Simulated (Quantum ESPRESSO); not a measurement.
## Na2S: valence-band photoemission

What would valence photoemission of Na2S look like, and what sets its shape?

Method: DFT, PBE, plane waves, ultrasoft GBRV pseudopotentials, scalar-relativistic, in Quantum ESPRESSO 7.5.

The database entry behind the starting cell differs from later determinations by our own check (about 0.15 % long), so it need not match the best structure at ambient conditions.

**1. The starting structure**

It takes space group Fm-3m (No. 225, cubic). Conventional cell: a = 6.547 Å, b = 6.547 Å, c = 6.547 Å, α = 90.00°, β = 90.00°, γ = 90.00°. Nearest to S lie 8 Na at 2.83 Å. Nearest to Na lie 4 S at 2.83 Å. Farther neighbours and most contacts between anions are not listed.

**2. The base run: self-consistent run**

First the self-consistent run; potential, DOS and bands follow from it in later steps.

File scf.in:

```
&control
  calculation = 'scf'
  prefix = 'pes'
  outdir = './tmp'
  pseudo_dir = './pp'
  tprnfor = .true.
  tstress = .true.
/
&system
  ibrav = 0
  nat = 3
  ntyp = 2
  ecutwfc = 40.0
  ecutrho = 200.0
  occupations = 'smearing'
  nbnd = 22
  smearing = 'fd'
  degauss = 0.00147
/
&electrons
  conv_thr = 1.8e-08
  mixing_beta = 0.5
  electron_maxstep = 120
/
ATOMIC_SPECIES
S 32.0600 s_pbe_v1.4.uspp.F.UPF
Na 22.9898 na_pbe_v1.5.uspp.F.UPF
CELL_PARAMETERS angstrom
 0.000000000 3.273500000 3.273500000
 3.273500000 0.000000000 3.273500000
 3.273500000 3.273500000 0.000000000
ATOMIC_POSITIONS crystal
S 0.000000000 0.000000000 0.000000000
Na 0.750000000 0.750000000 0.750000000
Na 0.250000000 0.250000000 0.250000000
K_POINTS automatic
8 8 8 0 0 0
```

Started as:

```bash
$ OMP_NUM_THREADS=1 mpirun -n 4 pw.x -nk 4 -in scf.in > scf.out
```

Log:

```text
Program PWSCF v.7.5 starts

     This program is part of the open-source Quantum ESPRESSO suite
     for quantum simulation of materials; please cite
         "P. Giannozzi et al., J. Phys.:Condens. Matter 21 395502 (2009);
         "P. Giannozzi et al., J. Phys.:Condens. Matter 29 465901 (2017);
         "P. Giannozzi et al., J. Chem. Phys. 152 154105 (2020);
          URL
     in publications or presentations arising from this work. More details at

     Parallel version (MPI & OpenMP), running on       4 processor cores
     Number of MPI processes:                 4
     Threads/MPI process:                     1

     MPI processes distributed on     1 nodes
     271226 MiB available memory on the printing compute node when the environment starts

     Current dimensions of program PWSCF are:
     Max number of different atomic species (ntypx) = 10
     Max number of k-points (npk) =  40000
     Max angular momentum in pseudopotentials (lmaxx) =  4
     Message from routine setup:
     using ibrav=0 with symmetry is DISCOURAGED, use correct ibrav instead

     K-points division:     npool     =       4
     Subspace diagonalization in iterative solution of the eigenvalue problem:
     a serial algorithm will be used

     G-vector sticks info
     --------------------
     sticks:   dense  smooth     PW     G-vecs:    dense   smooth      PW
     Sum        1045     847    253                22419    16361    2733

     Using Slab Decomposition

     bravais-lattice index     =            0
     lattice parameter (alat)  =       8.7484  a.u.
     unit-cell volume          =     473.4386 (a.u.)^3
     number of atoms/cell      =            3
     number of atomic types    =            2
     number of electrons       =        24.00
     number of Kohn-Sham states=           22
     kinetic-energy cutoff     =      40.0000  Ry
     charge density cutoff     =     200.0000  Ry
     scf convergence threshold =      1.8E-08
     mixing beta               =       0.5000
     number of iterations used =            8  plain     mixing
     Exchange-correlation=  SLA  PW   PBX  PBC
                           (   1   4   3   4   0   0   0)

     celldm(1)=   8.748351  celldm(2)=   0.000000  celldm(3)=   0.000000
     celldm(4)=   0.000000  celldm(5)=   0.000000  celldm(6)=   0.000000

     crystal axes: (cart. coord. in units of alat)
               a(1) = (   0.000000   0.707107   0.707107 )
               a(2) = (   0.707107   0.000000   0.707107 )
               a(3) = (   0.707107   0.707107   0.000000 )

     reciprocal axes: (cart. coord. in units 2 pi/alat)
               b(1) = ( -0.707107  0.707107  0.707107 )
               b(2) = (  0.707107 -0.707107  0.707107 )
               b(3) = (  0.707107  0.707107 -0.707107 )

     PseudoPot. # 1 for S  read from file:
     ./pp/s_pbe_v1.4.uspp.F.UPF
     Pseudo is Ultrasoft + core correction, Zval =  6.0
     Generated by new atomic code, or converted to UPF format
     Using radial grid of  907 points,  6 beta functions with:
                l(1) =   0
                l(2) =   0
                l(3) =   1
                l(4) =   1
                l(5) =   2
                l(6) =   2
     Q(r) pseudized with  8 coefficients,  rinner =    1.300   1.300   1.300
                                                       1.300   1.300

     PseudoPot. # 2 for Na read from file:
     ./pp/na_pbe_v1.5.uspp.F.UPF
     Pseudo is Ultrasoft, Zval =  9.0
     Generated by new atomic code, or converted to UPF format
     Using radial grid of  819 points,  5 beta functions with:
                l(1) =   0
                l(2) =   0
                l(3) =   1
                l(4) =   1
                l(5) =   2
     Q(r) pseudized with  8 coefficients,  rinner =    1.250   1.250   1.250
                                                       1.250   1.250

     atomic species   valence    mass     pseudopotential
     S                 6.00    32.06000     S ( 1.00)
     Na                9.00    22.98980     Na( 1.00)

     48 Sym. Ops., with inversion, found

   Cartesian axes

     site n.     atom                  positions (alat units)
         1        S      tau(   1) = (   0.0000000   0.0000000   0.0000000  )
         2        Na     tau(   2) = (   1.0606602   1.0606602   1.0606602  )
         3        Na     tau(   3) = (   0.3535534   0.3535534   0.3535534  )

     number of k points=    29  Fermi-Dirac smearing, width (Ry)=  0.0015
                       cart. coord. in units 2pi/alat
        k(    1) = (   0.0000000   0.0000000   0.0000000), wk =   0.0039062
        k(    2) = (   0.0883883   0.0883883  -0.0883883), wk =   0.0312500
        k(    3) = (   0.1767767   0.1767767  -0.1767767), wk =   0.0312500
        k(    4) = (   0.2651650   0.2651650  -0.2651650), wk =   0.0312500
        k(    5) = (  -0.3535534  -0.3535534   0.3535534), wk =   0.0156250
        k(    6) = (   0.1767767   0.0000000   0.0000000), wk =   0.0234375
        k(    7) = (   0.2651650   0.0883883  -0.0883883), wk =   0.0937500
        k(    8) = (   0.3535534   0.1767767  -0.1767767), wk =   0.0937500
        k(    9) = (  -0.2651650  -0.4419417   0.4419417), wk =   0.0937500
        k(   10) = (  -0.1767767  -0.3535534   0.3535534), wk =   0.0937500
        k(   11) = (  -0.0883883  -0.2651650   0.2651650), wk =   0.0937500
        k(   12) = (   0.0000000  -0.1767767   0.1767767), wk =   0.0468750
        k(   13) = (   0.3535534   0.0000000   0.0000000), wk =   0.0234375
        k(   14) = (   0.4419417   0.0883883  -0.0883883), wk =   0.0937500
        k(   15) = (  -0.1767767  -0.5303301   0.5303301), wk =   0.0937500
        k(   16) = (  -0.0883883  -0.4419417   0.4419417), wk =   0.0937500
[...]
k(   22) = (   0.3535534   0.1767767   0.0000000), wk =   0.0937500
        k(   23) = (  -0.2651650  -0.4419417   0.6187184), wk =   0.1875000
        k(   24) = (  -0.1767767  -0.3535534   0.5303301), wk =   0.0937500
        k(   25) = (  -0.1767767  -0.5303301   0.7071068), wk =   0.0937500
        k(   26) = (  -0.0883883  -0.4419417   0.6187184), wk =   0.1875000
        k(   27) = (   0.0000000  -0.3535534   0.5303301), wk =   0.0937500
        k(   28) = (  -0.7071068   0.1767767  -0.0000000), wk =   0.0468750
        k(   29) = (  -0.7071068   0.3535534   0.0000000), wk =   0.0234375

     Dense  grid:    22419 G-vectors     FFT dimensions: (  40,  40,  40)

     Smooth grid:    16361 G-vectors     FFT dimensions: (  36,  36,  36)

     Estimated max dynamical RAM per process >      41.41 MB

     Estimated total dynamical RAM >     149.23 MB
[...]
estimated scf accuracy    <       0.00000020 Ry

     iteration #  7     ecut=    40.00 Ry     beta= 0.50
     Davidson diagonalization with overlap
     ethr =  8.49E-10,  avg # of iterations =  2.0

     total cpu time spent up to now is        4.7 secs

     total energy              =    -215.02646130 Ry
     estimated scf accuracy    <       0.00000032 Ry

     iteration #  8     ecut=    40.00 Ry     beta= 0.50
     Davidson diagonalization with overlap
     ethr =  8.49E-10,  avg # of iterations =  2.0

     total cpu time spent up to now is        5.2 secs

     total energy              =    -215.02646133 Ry
     estimated scf accuracy    <       0.00000002 Ry

     iteration #  9     ecut=    40.00 Ry     beta= 0.50
     Davidson diagonalization with overlap
     ethr =  8.31E-11,  avg # of iterations =  2.0

     total cpu time spent up to now is        5.7 secs

     End of self-consistent calculation

          k = 0.0000 0.0000 0.0000 (  2085 PWs)   bands (ev):

   -48.4461 -48.4345 -20.3954 -20.3954 -20.3954 -20.3425 -20.3425 -20.3425
    -8.2700   1.8660   1.8660   1.8660   4.3431   9.5873   9.5873   9.5873
    11.1956  11.1956  13.0835  13.0835  13.0835  15.2695

          k = 0.0884 0.0884-0.0884 (  2028 PWs)   bands (ev):

   -48.4456 -48.4349 -20.3941 -20.3935 -20.3935 -20.3455 -20.3446 -20.3446
    -8.2361   1.4955   1.8456   1.8456   4.8193   9.3635   9.6812   9.6812
    10.8233  10.8233  12.6419  13.9087  13.9087  15.7982

          k = 0.1768 0.1768-0.1768 (  2009 PWs)   bands (ev):

   -48.4443 -48.4362 -20.3903 -20.3881 -20.3881 -20.3536 -20.3506 -20.3506
    -8.1526   0.8684   1.7980   1.7980   5.6952   8.9023   9.5087   9.5087
    10.9877  10.9877  12.1757  15.4243  15.4243  17.0470

          k = 0.2652 0.2652-0.2652 (  2024 PWs)   bands (ev):

   -48.4424 -48.4380 -20.3841 -20.3799 -20.3799 -20.3641 -20.3595 -20.3595
    -8.0662   0.3996   1.7523   1.7523   6.3898   8.4855   9.1453   9.1453
    11.9958  11.9958  12.3949  15.2013  15.2014  15.3826

          k =-0.3536-0.3536 0.3536 (  2036 PWs)   bands (ev):

   -48.4402 -48.4402 -20.3775 -20.3724 -20.3706 -20.3706 -20.3690 -20.3690
    -8.0295   0.2302   1.7339   1.7339   6.6442   8.3079   9.0034   9.0034
    13.0375  13.2192  13.2192  13.7350  13.7350  14.1787

          k = 0.1768 0.0000 0.0000 (  2029 PWs)   bands (ev):

   -48.4455 -48.4351 -20.3970 -20.3970 -20.3857 -20.3541 -20.3414 -20.3414
    -8.2250   1.4764   1.7921   1.7921   4.9649   9.2407   9.7941   9.7941
    10.0355  11.4007  13.4310  13.4310  13.7533  15.9472

          k = 0.2652 0.0884-0.0884 (  2020 PWs)   bands (ev):

   -48.4446 -48.4360 -20.3970 -20.3965 -20.3757 -20.3662 -20.3431 -20.3426
    -8.1581   1.0148   1.7226   1.7357   5.6684   8.9048   9.2078   9.8655
    10.3206  11.5734  12.9468  14.3918  15.1871  16.9923

          k = 0.3536 0.1768-0.1768 (  2008 PWs)   bands (ev):

   -48.4430 -48.4375 -20.3937 -20.3918 -20.3787 -20.3648 -20.3495 -20.3479
    -8.0725   0.5589   1.6428   1.6780   6.4175   8.3118   9.0750   9.5601
    11.0742  12.4050  12.8390  14.8661  15.4051  16.7601

          k =-0.2652-0.4419 0.4419 (  2015 PWs)   bands (ev):

[...]
11.9817  13.2062  13.5876  13.8514  13.8961  15.6586

          k =-0.1768-0.3536 0.3536 (  2024 PWs)   bands (ev):

[...]
11.7737  12.7961  13.3739  13.6145  15.4857  15.5409

          k =-0.0884-0.2652 0.2652 (  2018 PWs)   bands (ev):

[...]
10.6406  12.2056  12.8158  14.6539  15.6883  16.7886

          k = 0.0000-0.1768 0.1768 (  2015 PWs)   bands (ev):

[...]
10.0619  11.2837  13.0832  13.6327  15.3092  16.6106

          k = 0.3536 0.0000 0.0000 (  2020 PWs)   bands (ev):

[...]
10.3575  12.0088  14.3120  14.3120  14.4867  17.5063

          k = 0.4419 0.0884-0.0884 (  2021 PWs)   bands (ev):

[...]
10.8971  12.7383  13.7893  14.6030  15.8020  15.9750

          k =-0.1768-0.5303 0.5303 (  2020 PWs)   bands (ev):

[...]
11.2421  13.3096  13.8355  14.1171  15.0110  16.4394

          k =-0.0884-0.4419 0.4419 (  2022 PWs)   bands (ev):

[...]
11.5534  11.8846  14.2083  15.1339  15.6871  15.8072

          k = 0.0000-0.3536 0.3536 (  2017 PWs)   bands (ev):

[...]
k = 0.5303-0.0000 0.0000 (  2028 PWs)   bands (ev):

[...]
k =-0.0884-0.6187 0.6187 (  2032 PWs)   bands (ev):

[...]
k = 0.0000-0.5303 0.5303 (  2033 PWs)   bands (ev):

[...]
k =-0.7071 0.0000 0.0000 (  2044 PWs)   bands (ev):

[...]
k = 0.3536 0.1768 0.0000 (  2024 PWs)   bands (ev):

[...]
k =-0.2652-0.4419 0.6187 (  2025 PWs)   bands (ev):

[...]
k =-0.1768-0.3536 0.5303 (  2026 PWs)   bands (ev):

[...]
k =-0.1768-0.5303 0.7071 (  2035 PWs)   bands (ev):

[...]
11.2842  13.1072  13.8964  14.5514  15.1978  16.0742

          k =-0.0884-0.4419 0.6187 (  2024 PWs)   bands (ev):

   -48.4409 -48.4395 -20.4139 -20.4069 -20.3846 -20.3574 -20.3363 -20.3337
    -7.9647   0.6383   1.0291   1.4341   6.6132   8.3973   9.1647   9.9898
    11.5126  12.6697  13.8594  14.9338  15.8036  15.9985

          k = 0.0000-0.3536 0.5303 (  2025 PWs)   bands (ev):

   -48.4408 -48.4396 -20.4124 -20.4023 -20.3725 -20.3697 -20.3423 -20.3331
    -7.9761   0.6861   0.9515   1.5187   6.9541   8.1095   9.0841   9.9050
    11.7402  11.7884  14.7041  14.7661  15.6397  16.2180

          k =-0.7071 0.1768-0.0000 (  2032 PWs)   bands (ev):

   -48.4416 -48.4388 -20.4192 -20.4082 -20.3960 -20.3458 -20.3344 -20.3299
    -7.9536   0.5259   1.2309   1.3463   6.1119   8.2168   9.9308  10.2208
    11.8309  13.3091  13.7226  14.0018  15.2884  16.4157

          k =-0.7071 0.3536 0.0000 (  1984 PWs)   bands (ev):

   -48.4402 -48.4402 -20.4162 -20.4112 -20.3710 -20.3710 -20.3325 -20.3318
    -7.9530   0.8525   0.8525   1.2877   6.6752   9.0672   9.0672   9.1386
    12.4303  12.4303  13.7868  14.0041  16.3625  17.0197

     the Fermi energy is     3.1917 ev

!    total energy              =    -215.02646134 Ry
     estimated scf accuracy    <          9.8E-10 Ry
     smearing contrib. (-TS)   =       0.00000000 Ry
     internal energy E=F+TS    =    -215.02646134 Ry

     The total energy is F=E-TS. E is the sum of the following terms:
     one-electron contribution =    -162.95303781 Ry
     hartree contribution      =      86.86198182 Ry
     xc contribution           =     -37.29025233 Ry
     ewald contribution        =    -101.64515303 Ry

     convergence has been achieved in   9 iterations

     Forces acting on atoms (cartesian axes, Ry/au):

     atom    1 type  1   force =    -0.00000000    0.00000000   -0.00000000
     atom    2 type  2   force =    -0.00000000   -0.00000000    0.00000000
     atom    3 type  2   force =     0.00000000   -0.00000000   -0.00000000

     Total force =     0.000000     Total SCF correction =     0.000000

     Computing stress (Cartesian axis) and pressure

          total   stress  (Ry/bohr**3)                   (kbar)     P=        4.03
   0.00002741  -0.00000000  -0.00000000            4.03       -0.00       -0.00
  -0.00000000   0.00002741   0.00000000           -0.00        4.03        0.00
  -0.00000000   0.00000000   0.00002741           -0.00        0.00        4.03

     XML data file, charge density, pseudopotentials, collected wavefunctions

     Called by init_run:

     Called by electrons:

     Called by c_bands:

     Called by *egterg:

     Called by h_psi:
                                        0.00s GPU  (     329 calls)

     General routines

     Parallel routines

=------------------------------------------------------------------------------=
   JOB DONE.
=------------------------------------------------------------------------------=
```

Elapsed: 6.6 s, on 4 MPI ranks of Arm Neoverse V2, shared host; 26 s of CPU time.

This step gave:

| Property | Result |
| --- | --- |
| free energy | -2925.5840 eV |
| Fermi energy | 3.192 eV |
| pressure | 0.403 GPa |
| gap on the k-mesh | 2.477 eV |

At this level the gap is 2.48 eV on the k-mesh of the self-consistent run, which can miss the band edges.

(Continued in part 2 of 10.)

[Logs are printed without paths, hosts, clocks, repeated set-up lines and the standing remarks that a program may print on its own settings, such as how far it seeks lower states.]

[Hosts, paths, dates, database ids (printed as entryN), source tags and the programs' standing remarks are cut or masked in the printed files.]

[Maps of the electrostatic potential energy from the unnamed code leave out the sawtooth potential of an applied field or a dipole correction, so their vacuum need not be flat; work functions include it.]

[Peak lists hold at most the 14 tallest peaks of each spectrum; further lines can be left out.]
